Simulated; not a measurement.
CaCu3 (built on the sites of a database entry of MgAg3): phonons and vibrational spectra. The structure is cubic, space group Pm-3m (No. 221). The conventional cell has a = 3.911 Å, b = 3.911 Å, c = 3.911 Å, α = 90.00°, β = 90.00°, γ = 90.00°. Nearest to Ca lie 12 Cu at 2.77 Å. Cu has 4 Ca at 2.77 Å and 8 Cu at 2.77 Å nearest. Farther neighbours are not listed. The calculation used DFT LDA, scalar-relativistic, plane waves, PAW, with cutoff 420 eV, 12×12×12 k-mesh, 4×4×4 q-mesh, Methfessel-Paxton occupations, smearing width 0.2 eV in one of its runs. The space group after relaxation (within 0.01 Å) is Pm-3m and the volume per atom is 15.0 Å³. The electronic character is no gap on this mesh and the highest optical mode at the zone centre (no LO-TO term) is 258 cm⁻¹. The lowest optical zone-centre mode is -48.5 cm⁻¹. The lowest mode on the q mesh (acoustic modes at Γ apart) is -62.9 cm⁻¹, the highest frequency on the path or at a solved wavevector is 268 cm⁻¹ and for “imaginary modes on the 4×4×4 q mesh” the answer is yes. It took 6 runs, 58 min in all on 8 threads of Arm Neoverse N1, shared host (the runs of this entry). Modes are clearly imaginary (beyond 10i cm⁻¹) at 10 of the 10 irreducible wavevectors, most at q = (-0.5, -0.5, -0.5) (62.9i cm⁻¹), so this structure is not a minimum of the energy. The optical modes at Γ span -48 to 258 cm⁻¹ (negative means imaginary). The structure was built from a prototype and need not be the compound's stable phase. The program's warnings: vibrations at or below zero. With no gap, or one that is small against the smearing, the frequencies hang on the k mesh and the smearing, most of all near Kohn anomalies. The phonon runs are without spin polarisation, although the cell has an odd electron count. The starting cell was built on a prototype and not taken from a measurement, so the phase need not exist. These are harmonic frequencies at zero temperature: anharmonic shifts, linewidths and thermal expansion are left out.

```xyz
4
Lattice="3.9108 0.0000 0.0000 0.0000 3.9108 0.0000 0.0000 0.0000 3.9108" Properties=species:S:1:pos:R:3 pbc="T T T"
Ca    0.0000    0.0000    0.0000
Cu    0.0000    1.9554    1.9554
Cu    1.9554    0.0000    1.9554
Cu    1.9554    1.9554    0.0000
```

[Logs are printed without paths, hosts, clocks, repeated set-up lines and the standing remarks that a program may print on its own settings, such as how far it seeks lower states.]

[Hosts, paths, dates, database ids (printed as entryN), source tags and the programs' standing remarks are cut or masked in the printed files.]
